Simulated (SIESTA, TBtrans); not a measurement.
# Transport through 5 atomic layers of CdS(001), S-terminated, between Ag(100) leads (relaxed at zero bias, lead layers held), part 2 of 3

Which level of theory is enough for the transmission of 5 atomic layers of CdS(001), S-terminated, between Ag(100) leads (relaxed at zero bias, lead layers held)? The current runs along the third cell vector; the first and last atoms are layers of the leads.

SIESTA 5.4.2 and TBtrans 5.4.2; PBE, numerical atomic orbitals (DZP), PseudoDojo norm-conserving files converted to PSML; other levels are named step by step (the session's first sound run).

So far. Step 2 (Relaxation with the leads held): The path lists 4 of the run's 5 geometries; the energy of the last one is missing from the table. From the first geometry to the last the energy changes by -0.259 eV. Step 3 (The electrode): SIESTA lists orbital radii in bohr. The longest on the lead's atoms, 6.90 bohr, is 3.65 Å, so two such orbitals overlap up to 7.30 Å; the nearest atoms of layers two apart are 10.58 Å apart.

### Step 4. Self-consistent junction, 0 V, case PBE, DZP, periodic

This step: PBE, numerical atomic orbitals (DZP), PseudoDojo norm-conserving files converted to PSML; periodic run of the junction (SIESTA 5.4.2).

System of this step: 5 atomic layers of CdS(001), S-terminated, between Ag(100) leads as built, then relaxed. The cell holds 31 atoms: 26 Ag, 3 S and 2 Cd. Cell: a = 4.150 Å, b = 4.150 Å, c = 33.970 Å, α = 90.0°, β = 90.0°, γ = 90.0°. Regions: left electrode layer, 8 atoms (8 Ag); scattering region, 15 atoms (10 Ag, 3 S and 2 Cd); right electrode layer, 8 atoms (8 Ag). The structure's axis is c.

The junction runs as a periodic cell, and its Hamiltonian is saved for the transmission.

File DEV.fdf:

```
SystemLabel DEV
NumberOfAtoms 31
NumberOfSpecies 3
%block ChemicalSpeciesLabel
  1 47 Ag
  2 16 S
  3 48 Cd
%endblock ChemicalSpeciesLabel
LatticeConstant 1.0 Ang
%block LatticeVectors
  4.150000 0.000000 0.000000
  0.000000 4.150000 0.000000
  0.000000 0.000000 33.970360
%endblock LatticeVectors
AtomicCoordinatesFormat Ang
%block AtomicCoordinatesAndAtomicSpecies
  0.000000 0.000000 1.037500 1
  2.075000 2.075000 1.037500 1
  2.075000 0.000000 3.112500 1
  0.000000 2.075000 3.112500 1
  0.000000 0.000000 5.187500 1
  2.075000 2.075000 5.187500 1
  2.075000 0.000000 7.262500 1
  0.000000 2.075000 7.262500 1
  -0.000000 -0.000000 9.286349 1
  2.075000 2.075000 9.300176 1
  2.075000 0.000000 11.270315 1
  0.000000 2.075000 11.441017 1
  -0.000000 0.000000 13.052610 2
  2.075000 0.000000 14.529160 3
  2.075000 2.075000 15.948256 2
  0.000000 2.075000 17.363878 3
  0.000000 0.000000 18.842721 2
  2.075000 -0.000000 20.453989 1
  0.000000 2.075000 20.622319 1
  0.000000 0.000000 22.611972 1
  2.075000 2.075000 22.598406 1
  2.075000 0.000000 24.646539 1
  0.000000 2.075000 24.647233 1
  0.000000 0.000000 26.707860 1
  2.075000 2.075000 26.707860 1
  2.075000 0.000000 28.782860 1
  0.000000 2.075000 28.782860 1
  0.000000 0.000000 30.857860 1
  2.075000 2.075000 30.857860 1
  2.075000 0.000000 32.932860 1
  0.000000 2.075000 32.932860 1
%endblock AtomicCoordinatesAndAtomicSpecies
XC.Functional GGA
XC.Authors PBE
PAO.BasisSize DZP
PAO.EnergyShift 0.01 Ry
PAO.SplitNorm 0.15
Mesh.Cutoff 300 Ry
ElectronicTemperature 300 K
Spin non-polarized
MaxSCFIterations 200
SCF.MustConverge true
SCF.DM.Tolerance 0.0001
SCF.H.Tolerance 0.001 eV
SCF.Mixer.Method Pulay
SCF.Mixer.Weight 0.05
SCF.Mixer.History 10
WriteMullikenPop 1
%block kgrid.MonkhorstPack
  6 0 0 0.0
  0 6 0 0.0
  0 0 2 0.0
%endblock kgrid.MonkhorstPack
%block TS.Elecs
  Left
  Right
%endblock TS.Elecs
%block TS.Elec.Left
  HS ELEC.TSHS
  DM-init bulk
  chemical-potential Left
  semi-inf-direction -A3
  electrode-position 1
  bulk true
  Eta 0.0001 eV
  Out-of-core true
  tbt.Out-of-core false
%endblock TS.Elec.Left
%block TS.Elec.Right
  HS ELEC.TSHS
  DM-init bulk
  chemical-potential Right
  semi-inf-direction +A3
  electrode-position end -1
  bulk true
  Eta 0.0001 eV
  Out-of-core true
  tbt.Out-of-core false
%endblock TS.Elec.Right
%block TS.ChemPots
  Left
  Right
%endblock TS.ChemPots
%block TS.ChemPot.Left
  mu V/2
  contour.eq
    begin
      C-Left
      T-Left
    end
%endblock TS.ChemPot.Left
%block TS.Contour.C-Left
  part circle
  from -130.0 eV + V/2 to -10 kT + V/2
  points 40
  method g-legendre
%endblock TS.Contour.C-Left
%block TS.Contour.T-Left
  part tail
  from prev to inf
  points 10
  method g-fermi
%endblock TS.Contour.T-Left
%block TS.ChemPot.Right
  mu -V/2
  contour.eq
    begin
      C-Right
      T-Right
    end
%endblock TS.ChemPot.Right
%block TS.Contour.C-Right
  part circle
  from -130.0 eV - V/2 to -10 kT - V/2
  points 40
  method g-legendre
%endblock TS.Contour.C-Right
%block TS.Contour.T-Right
  part tail
  from prev to inf
  points 10
  method g-fermi
%endblock TS.Contour.T-Right
TS.Elecs.Neglect.Principal true
TS.Contours.Eq.Pole 2.5 eV
%block TS.Contours.nEq
  neq
%endblock TS.Contours.nEq
%block TS.Contour.nEq.neq
  part line
  from -|V|/2 - 5 kT to |V|/2 + 5 kT
  delta 0.02 eV
  method mid-rule
%endblock TS.Contour.nEq.neq
Diag.ParallelOverK true
SaveElectrostaticPotential true
DM.UseSaveDM true
SolutionMethod diagon
TS.HS.Save true
```

The run is started by

```sh
OMP_NUM_THREADS=1 mpirun -n 4 siesta DEV.fdf > periodic.scf0.out
```

The program printed:

```text
[set-up: chosen lines alone; mixer, timer, moment and ruler lines and repeats of a warning are left out throughout]
                           *  WELCOME TO SIESTA  *
reinit: Reading from file DEV.fdf
reinit: System Label: DEV
Semicore shell(s) with  8 electrons included in the valence for Ag
Semicore shell(s) with  8 electrons included in the valence for Cd
# WARNING: This information might be incomplete!
siesta: System type = bulk
initatomlists: Number of atoms, orbitals, and projectors:     31   571   558
redata: Spin configuration                          = none
redata: Mesh Cutoff                                 =   300.0000 Ry
redata: Max. number of SCF Iter                     =      200
Total number of electrons:   552.000000
siesta: k-grid: Number of k-points = 46
Attempting to read DM from file... Failed...
InitMesh: MESH = 48 x 48 x 360 = 829440
InitMesh: Mesh cutoff (required, used) =   300.000   310.389 Ry
[...]
iscf     Eharris(eV)        E_KS(eV)     FreeEng(eV)     dDmax    Ef(eV) dHmax(eV)
   scf:    1  -119504.067383  -119900.190106  -119900.213795  1.541759 -0.448112 53.547149
   scf:    2  -118410.332579  -119535.301061  -119535.335183  0.629897 -0.955050126.281706
   scf:    3  -119918.118707  -119997.841145  -119997.866116  0.481947 -0.934394 26.061976
   scf:    4  -120058.720791  -120031.324494  -120031.340474  0.204711 -1.270526 16.968212
   scf:    5  -120040.432260  -120039.506920  -120039.520333  0.080122 -1.393436 18.848622
   scf:    6  -120103.076805  -120077.936956  -120077.950855  0.370546 -1.958449 10.038170
   scf:    7  -120088.040209  -120085.603520  -120085.617475  0.248392 -2.262484  5.892656
   scf:    8  -120086.577671  -120086.206493  -120086.220511  0.020786 -2.245858  2.447060
   scf:    9  -120085.814184  -120086.277923  -120086.291605  0.031777 -2.211325  2.679814
   scf:   10  -120086.468809  -120086.397586  -120086.411429  0.008262 -2.236571  1.282942
   scf:   11  -120086.249275  -120086.380650  -120086.395321  0.018140 -2.285681  0.756183
   scf:   12  -120086.468596  -120086.434164  -120086.448459  0.015994 -2.283243  0.557039
   scf:   13  -120086.430591  -120086.443746  -120086.457646  0.015962 -2.284162  0.480026
   scf:   14  -120086.446337  -120086.448053  -120086.461953  0.007031 -2.301200  0.262562
   scf:   15  -120086.452249  -120086.450905  -120086.464863  0.003062 -2.310728  0.078451
   scf:   16  -120086.451122  -120086.451095  -120086.465055  0.000476 -2.312382  0.028298
   scf:   17  -120086.451258  -120086.451182  -120086.465131  0.000988 -2.313637  0.032012
   scf:   18  -120086.451353  -120086.451276  -120086.465207  0.001257 -2.315803  0.016118
   scf:   19  -120086.451307  -120086.451292  -120086.465220  0.000352 -2.316598  0.008224
   scf:   20  -120086.451319  -120086.451307  -120086.465229  0.000412 -2.317360  0.003762
   scf:   21  -120086.451313  -120086.451310  -120086.465231  0.000254 -2.317887  0.002584
   scf:   22  -120086.451311  -120086.451311  -120086.465231  0.000057 -2.317940  0.001694
   scf:   23  -120086.451311  -120086.451311  -120086.465231  0.000026 -2.318001  0.001275
   scf:   24  -120086.451312  -120086.451311  -120086.465232  0.000036 -2.318026  0.000832
SCF Convergence by DM+H criterion
max |DM_out - DM_in|         :     0.0000359574
max |H_out - H_in|      (eV) :     0.0008317445
SCF cycle converged after 24 iterations
[...]
siesta: E_KS(eV) =          -120086.4513
[...]
Max    0.126732    constrained
[...]
siesta: Final energy (eV):
siesta:  Band Struct. =  -17380.761579
siesta:       Kinetic =   41156.041947
siesta:       Hartree =   76921.322127
siesta:         Edftu =       0.000000
siesta:       Eso     =       0.000000
siesta:    Ext. field =       0.000000
siesta:         Exch. =  -16969.056752
siesta:         Corr. =    -990.385515
siesta:     Bulk bias =       0.000000
siesta:   Exch.-corr. =  -17959.442267
siesta:  Ion-electron = -197270.846019
siesta:       Ion-ion =  -22933.527099
siesta:       Ekinion =       0.000000
siesta: D3 dispersion =       0.000000
siesta:         Total = -120086.451311
siesta:         Fermi =      -2.318026
siesta: Atomic forces (eV/Ang):
siesta:      1    0.000000   -0.000000    0.047058
siesta:      2    0.000000    0.000000    0.033190
siesta:      3    0.000000   -0.000000   -0.026636
siesta:      4   -0.000000    0.000000   -0.021720
siesta:      5   -0.000000    0.000000    0.040849
siesta:      6    0.000000    0.000000   -0.016667
siesta:      7   -0.000000    0.000000   -0.120071
siesta:      8   -0.000000    0.000000   -0.126732
siesta:      9    0.000000   -0.000000    0.082315
siesta:     10   -0.000000   -0.000000    0.007614
siesta:     11    0.000000   -0.000000   -0.023700
siesta:     12    0.000000    0.000000    0.063801
siesta:     13    0.000000   -0.000000   -0.110800
siesta:     14   -0.000000    0.000000   -0.036013
siesta:     15   -0.000000   -0.000000   -0.011132
siesta:     16    0.000000    0.000000    0.051211
siesta:     17    0.000000   -0.000000    0.107892
siesta:     18   -0.000000    0.000000   -0.054949
siesta:     19    0.000000    0.000000    0.040070
siesta:     20    0.000000    0.000000   -0.068990
siesta:     21   -0.000000    0.000000    0.000768
siesta:     22   -0.000000   -0.000000    0.076140
siesta:     23    0.000000   -0.000000    0.066765
siesta:     24   -0.000000   -0.000000   -0.008656
siesta:     25   -0.000000    0.000000    0.049331
siesta:     26    0.000000    0.000000    0.025434
siesta:     27    0.000000   -0.000000    0.030153
siesta:     28    0.000000   -0.000000   -0.046720
siesta:     29    0.000000    0.000000   -0.032837
siesta:     30    0.000000   -0.000000    0.001617
siesta:     31   -0.000000    0.000000   -0.003767
siesta: ----------------------------------------
siesta:    Tot    0.000000   -0.000000    0.014820
[...]
WARNING: BASIS_ENTHALPY and BASIS_HARRIS_ENTHALPY files are deprecated. They will be removed in future releases.
[...]
Mulliken Atomic Populations:
Atom #   charge [q] valence [e]  Species
     1    -0.001392   19.001392  Ag
     2     0.000811   18.999189  Ag
     3    -0.000919   19.000919  Ag
     4    -0.000619   19.000619  Ag
     5     0.002980   18.997020  Ag
     6     0.004119   18.995881  Ag
     7    -0.000758   19.000758  Ag
     8    -0.006349   19.006349  Ag
     9    -0.050154   19.050154  Ag
    10    -0.051891   19.051891  Ag
    11    -0.015316   19.015316  Ag
    12     0.075627   18.924373  Ag
    13    -0.156634    6.156634  S
    14     0.335094   19.664906  Cd
    15    -0.270523    6.270523  S
    16     0.335361   19.664639  Cd
    17    -0.156815    6.156815  S
    18     0.074651   18.925349  Ag
    19    -0.015839   19.015839  Ag
    20    -0.047961   19.047961  Ag
    21    -0.049889   19.049889  Ag
    22    -0.006977   19.006977  Ag
    23    -0.001321   19.001321  Ag
    24     0.001602   18.998398  Ag
    25     0.002719   18.997281  Ag
    26     0.000135   18.999865  Ag
    27    -0.000126   19.000126  Ag
    28    -0.001366   19.001366  Ag
    29     0.000854   18.999146  Ag
    30     0.000449   18.999551  Ag
    31     0.000447   18.999553  Ag
--------------------
 Total    -0.000000
[...]
Job completed
Job completed
```

Run time: 2.8 min. Hardware: 4 MPI ranks of Intel Xeon Platinum 8488C (Sapphire Rapids), shared host; peak memory 1.3 GiB.

Numbers from this step:

```yaml
free_energy: -120086.4652 eV
fermi_energy: -2.318 eV
orbitals: 571
lead_step: -0.02251 eV
```

This run is periodic; the leads' self-energies come in only at the next step. Counted from each run's Fermi level, the end layer's on-site energies lie 0.023 eV from those of the bulk electrode, a small step on average.

### Step 5. Transmission at zero bias, case PBE, DZP, periodic

This step: PBE, numerical atomic orbitals (DZP), PseudoDojo norm-conserving files converted to PSML; Hamiltonian of the periodic cell between leads' self-energies (TBtrans 5.4.2).

With the Hamiltonian fixed, the transmission follows on an energy grid along the real axis; no further self-consistency is needed.

File TBT.fdf:

```
TS.Voltage 0 eV
TBT.HS DEV.TSHS
%block TBT.k
  12 0 0 0.0
  0 12 0 0.0
  0 0 1 0.0
%endblock TBT.k
%block TBT.Contour.line
  from -1.02 eV to 1.02 eV
  delta 0.04 eV
  method mid-rule
%endblock TBT.Contour.line
TBT.T.Bulk true
TBT.DOS.Gf true
TBT.T.Eig 0
TBT.Elecs.Eta 0.0001 eV
%include DEV.fdf
```

The run is started by

```sh
OMP_NUM_THREADS=1 mpirun -n 4 tbtrans TBT.fdf > periodic.tbt0.out
```

The program printed:

```text
[set-up: chosen lines alone; mixer, timer, moment and ruler lines and repeats of a warning are left out throughout]
                           *  WELCOME TO TBtrans  *
reinit: Reading from file TBT.fdf
reinit: System Label: DEV
tbt: Number of transport k-points = 74
tbt: Electronic temperature (reference)             =  300.0000 K
tbt: No applied bias
tbt:           >> Electrodes <<
tbt: >> Left
tbt:   Chemical shift                               =    0.000000 eV
tbt:   Electronic temperature                       =  300.000000 K
tbt:   Electrode self-energy imaginary Eta          =  0.1000E-03 eV
tbt: >> Right
tbt:   Chemical shift                               =    0.000000 eV
tbt:   Electronic temperature                       =  300.000000 K
tbt:   Electrode self-energy imaginary Eta          =  0.1000E-03 eV
ts:              >> TBtrans contour <<
 Left principal cell is perfect!
 Right principal cell is perfect!
Region (15): [A]-device
  [ 9 -- 23 ]
  [ 1 -- 8 ]
  [ 9 -- 14 ]
  [ 24 -- 31 ]
  [ 17 -- 23 ]
Region (3): [TRI] device region
tbt: [memory] sum of electrode and sparse: 10.965 MB
tbt: Estimated file size of DEV.TBT.nc: 8.273 MB
[...]
Currents (ensure entire Fermi function window):
Left -> Right, V [V] / I [A]:  0.00000     V /  0.00000     A
Left -> Right, V [V] / P [W]:  0.00000     V /  0.00000     W
```

It took 4.2 min on 4 MPI ranks; peak memory 0.25 GiB.

This step gave:

```yaml
transmission_at_the_fermi_level: 0.03624
open_channels_of_the_lead: 1.840
conductance: 0.03629 G₀
conductance_per_area: 1.63e13 S/m²
```

One spin. The transmission by energy, zero at the Fermi level:

energy (eV), transmission and a bar from the least value:
```
   -1.000     0.0879 ###########################
   -0.960     0.0870 ##########################
   -0.880     0.0614 #############
   -0.840     0.0565 ###########
   -0.800     0.0533 #########
   -0.720     0.0486 ######
   -0.680     0.0467 #####
   -0.640     0.0450 #####
   -0.560     0.0423 ###
   -0.520     0.0412 ###
   -0.440     0.0394 ##
   -0.400     0.0386 #
   -0.360     0.0380 #
   -0.280     0.0371 
   -0.240     0.0367 
   -0.200     0.0365 
   -0.120     0.0362 
   -0.080     0.0361 
   -0.040     0.0361 
    0.000     0.0362 
    0.040     0.0364 
    0.080     0.0366 
    0.120     0.0369 
    0.200     0.0388 #
    0.240     0.0398 ##
    0.280     0.0409 ##
    0.360     0.0443 ####
    0.400     0.0460 #####
    0.440     0.0476 ######
    0.520     0.0514 ########
    0.560     0.0534 #########
    0.640     0.0581 ###########
    0.680     0.0607 #############
    0.720     0.0636 ##############
    0.800     0.0703 ##################
    0.840     0.0743 ####################
    0.880     0.0786 ######################
    0.960     0.0884 ###########################
    1.000     0.0939 ##############################
```

At the mean Fermi level; k in fractions of b1, b2. Transmission by k, the first 40 of 74 rows:

| k1 | k2 | weight | t |
| --- | --- | --- | --- |
| -0.4167 | 0 | 0.01389 | 0.09357 |
| -0.3333 | 0 | 0.01389 | 0.09353 |
| -0.25 | 0 | 0.01389 | 0.1069 |
| -0.1667 | 0 | 0.01389 | 0.03318 |
| -0.08333 | 0 | 0.01389 | 0.2113 |
| 0 | 0 | 0.006944 | 0.3712 |
| 0.5 | 0 | 0.006944 | 0.09362 |
| -0.4167 | 0.08333 | 0.01389 | 0.057 |
| -0.3333 | 0.08333 | 0.01389 | 0.0543 |
| -0.25 | 0.08333 | 0.01389 | 0.05532 |
| -0.1667 | 0.08333 | 0.01389 | 0.01201 |
| -0.08333 | 0.08333 | 0.01389 | 0.1083 |
| 0 | 0.08333 | 0.01389 | 0.2116 |
| 0.08333 | 0.08333 | 0.01389 | 0.1083 |
| 0.1667 | 0.08333 | 0.01389 | 0.01201 |
| 0.25 | 0.08333 | 0.01389 | 0.05532 |
| 0.3333 | 0.08333 | 0.01389 | 0.0543 |
| 0.4167 | 0.08333 | 0.01389 | 0.057 |
| 0.5 | 0.08333 | 0.01389 | 0.0587 |
| -0.4167 | 0.1667 | 0.01389 | 0.01265 |
| -0.3333 | 0.1667 | 0.01389 | 0.01141 |
| -0.25 | 0.1667 | 0.01389 | 0.007837 |
| -0.1667 | 0.1667 | 0.01389 | 2.29e-4 |
| -0.08333 | 0.1667 | 0.01389 | 0.01209 |
| 0 | 0.1667 | 0.01389 | 0.0335 |
| 0.08333 | 0.1667 | 0.01389 | 0.01209 |
| 0.1667 | 0.1667 | 0.01389 | 2.29e-4 |
| 0.25 | 0.1667 | 0.01389 | 0.007837 |
| 0.3333 | 0.1667 | 0.01389 | 0.01141 |
| 0.4167 | 0.1667 | 0.01389 | 0.01265 |
| 0.5 | 0.1667 | 0.01389 | 0.0142 |
| -0.4167 | 0.25 | 0.01389 | 1.47e-4 |
| -0.3333 | 0.25 | 0.01389 | 8.22e-4 |
| -0.25 | 0.25 | 0.01389 | 1.08e-6 |
| -0.1667 | 0.25 | 0.01389 | 0.007746 |
| -0.08333 | 0.25 | 0.01389 | 0.05364 |
| 0 | 0.25 | 0.01389 | 0.1034 |
| 0.08333 | 0.25 | 0.01389 | 0.05364 |
| 0.1667 | 0.25 | 0.01389 | 0.007746 |
| 0.25 | 0.25 | 0.01389 | 1.08e-6 |

Mulliken DOS an atom, one spin over height of the atomic layer and energy from the Fermi level.

Values in states/eV, 22 rows by 10 columns, each cell a mean:
```
0.115 0.106 0.061 0.047 0.031 0.047 0.060 0.102 0.117 0.122
0.117 0.105 0.060 0.043 0.030 0.043 0.060 0.101 0.116 0.116
0.123 0.106 0.061 0.040 0.029 0.040 0.060 0.100 0.119 0.120
0.127 0.105 0.061 0.037 0.028 0.037 0.061 0.099 0.123 0.128
0.128 0.103 0.062 0.035 0.027 0.035 0.062 0.098 0.127 0.137
0.124 0.102 0.063 0.033 0.027 0.033 0.063 0.098 0.127 0.133
0.132 0.109 0.065 0.033 0.029 0.038 0.072 0.206 0.200 0.141
0.141 0.105 0.065 0.030 0.026 0.030 0.065 0.101 0.138 0.161
0.122 0.099 0.066 0.029 0.026 0.029 0.066 0.095 0.124 0.131
0.117 0.096 0.068 0.028 0.026 0.028 0.068 0.093 0.117 0.113
0.125 0.098 0.070 0.027 0.026 0.027 0.071 0.096 0.126 0.122
0.130 0.098 0.073 0.026 0.027 0.026 0.073 0.096 0.130 0.126
0.132 0.098 0.075 0.026 0.028 0.026 0.076 0.096 0.132 0.128
0.130 0.097 0.078 0.026 0.028 0.026 0.078 0.095 0.128 0.117
0.141 0.101 0.081 0.025 0.030 0.025 0.082 0.099 0.136 0.125
0.142 0.099 0.084 0.025 0.031 0.025 0.085 0.101 0.142 0.149
0.128 0.092 0.088 0.025 0.033 0.025 0.089 0.095 0.134 0.139
0.114 0.089 0.093 0.025 0.036 0.025 0.094 0.089 0.117 0.106
0.111 0.089 0.099 0.026 0.039 0.026 0.100 0.089 0.111 0.100
0.111 0.090 0.108 0.026 0.043 0.026 0.110 0.091 0.111 0.100
0.111 0.099 0.143 0.028 0.049 0.028 0.146 0.100 0.109 0.096
0.120 0.204 0.565 0.039 0.080 0.041 0.626 0.221 0.120 0.103
```
Columns: height of the atomic layer (Å) from 9.29 to 24.6 (not evenly spaced); rows upwards: energy from the Fermi level (eV) from -1 to 1.

One spin. Open channels of the lead against energy, zero at the Fermi level:

energy (eV), open channels of the lead and a bar from the least value:
```
   -1.000       1.53 
   -0.960       1.56 ##
   -0.880       1.56 ##
   -0.840       1.62 ######
   -0.800       1.67 #########
   -0.720       1.67 #########
   -0.680       1.67 #########
   -0.640       1.67 #########
   -0.560       1.70 ###########
   -0.520       1.70 ###########
   -0.440       1.76 ###############
   -0.400       1.76 ###############
   -0.360       1.81 ###################
   -0.280       1.78 #################
   -0.240       1.78 #################
   -0.200       1.84 #####################
   -0.120       1.84 #####################
   -0.080       1.84 #####################
   -0.040       1.84 #####################
    0.000       1.84 #####################
    0.040       1.84 #####################
    0.080       1.84 #####################
    0.120       1.78 #################
    0.200       1.81 ###################
    0.240       1.87 ######################
    0.280       1.92 ##########################
    0.360       1.98 ##############################
    0.400       1.98 ##############################
    0.440       1.87 #######################
    0.520       1.92 ##########################
    0.560       1.92 ##########################
    0.640       1.92 ##########################
    0.680       1.92 ##########################
    0.720       1.92 ##########################
    0.800       1.98 ##############################
    0.840       1.98 ##############################
    0.880       1.98 ##############################
    0.960       1.92 ##########################
    1.000       1.92 ##########################
```

One spin; device region. Table of density of states, device by energy, zero at the Fermi level; read off at these points:

| energy (eV) | density of states, device (states/eV) |
| --- | --- |
| -1.000 | 2.87 |
| -0.960 | 3.32 |
| -0.880 | 1.38 |
| -0.840 | 1.34 |
| -0.800 | 1.32 |
| -0.720 | 1.30 |
| -0.680 | 1.29 |
| -0.640 | 1.27 |
| -0.560 | 1.40 |
| -0.520 | 1.37 |
| -0.440 | 1.54 |
| -0.400 | 1.50 |
| -0.360 | 1.48 |
| -0.280 | 1.37 |
| -0.240 | 1.35 |
| -0.200 | 1.39 |
| -0.120 | 1.40 |
| -0.080 | 1.40 |
| -0.040 | 1.39 |
| 0.000 | 1.37 |
| 0.040 | 1.36 |
| 0.080 | 1.34 |
| 0.120 | 1.28 |
| 0.200 | 1.30 |
| 0.240 | 1.34 |
| 0.280 | 1.51 |
| 0.360 | 1.49 |
| 0.400 | 1.39 |
| 0.440 | 2.36 |
| 0.520 | 1.44 |
| 0.560 | 1.41 |
| 0.640 | 1.40 |
| 0.680 | 1.39 |
| 0.720 | 1.38 |
| 0.800 | 1.37 |
| 0.840 | 1.36 |
| 0.880 | 1.34 |
| 0.960 | 1.37 |
| 1.000 | 1.38 |

The conductance is 0.0363 G0. By hand: With G0 = 2e²/h = 77.48 µS, G = 0.0363 × 77.48 µS = 2.81 µS, a resistance of 356 kΩ a cell. Per area that is a resistance of 0.0612 Ω µm². The largest transmission lies at normal incidence, 0.37.

(Continued in part 3 of 3.)

[Logs are printed without paths, hosts, clocks, repeated set-up lines and the standing remarks that a program may print on its own settings, such as how far it seeks lower states.]

[Hosts, paths, dates, database ids (printed as entryN), source tags and the programs' standing remarks are cut or masked in the printed files.]

[The hand estimate by Mott's formula is printed only where it lies within 25 % of the full integral.]
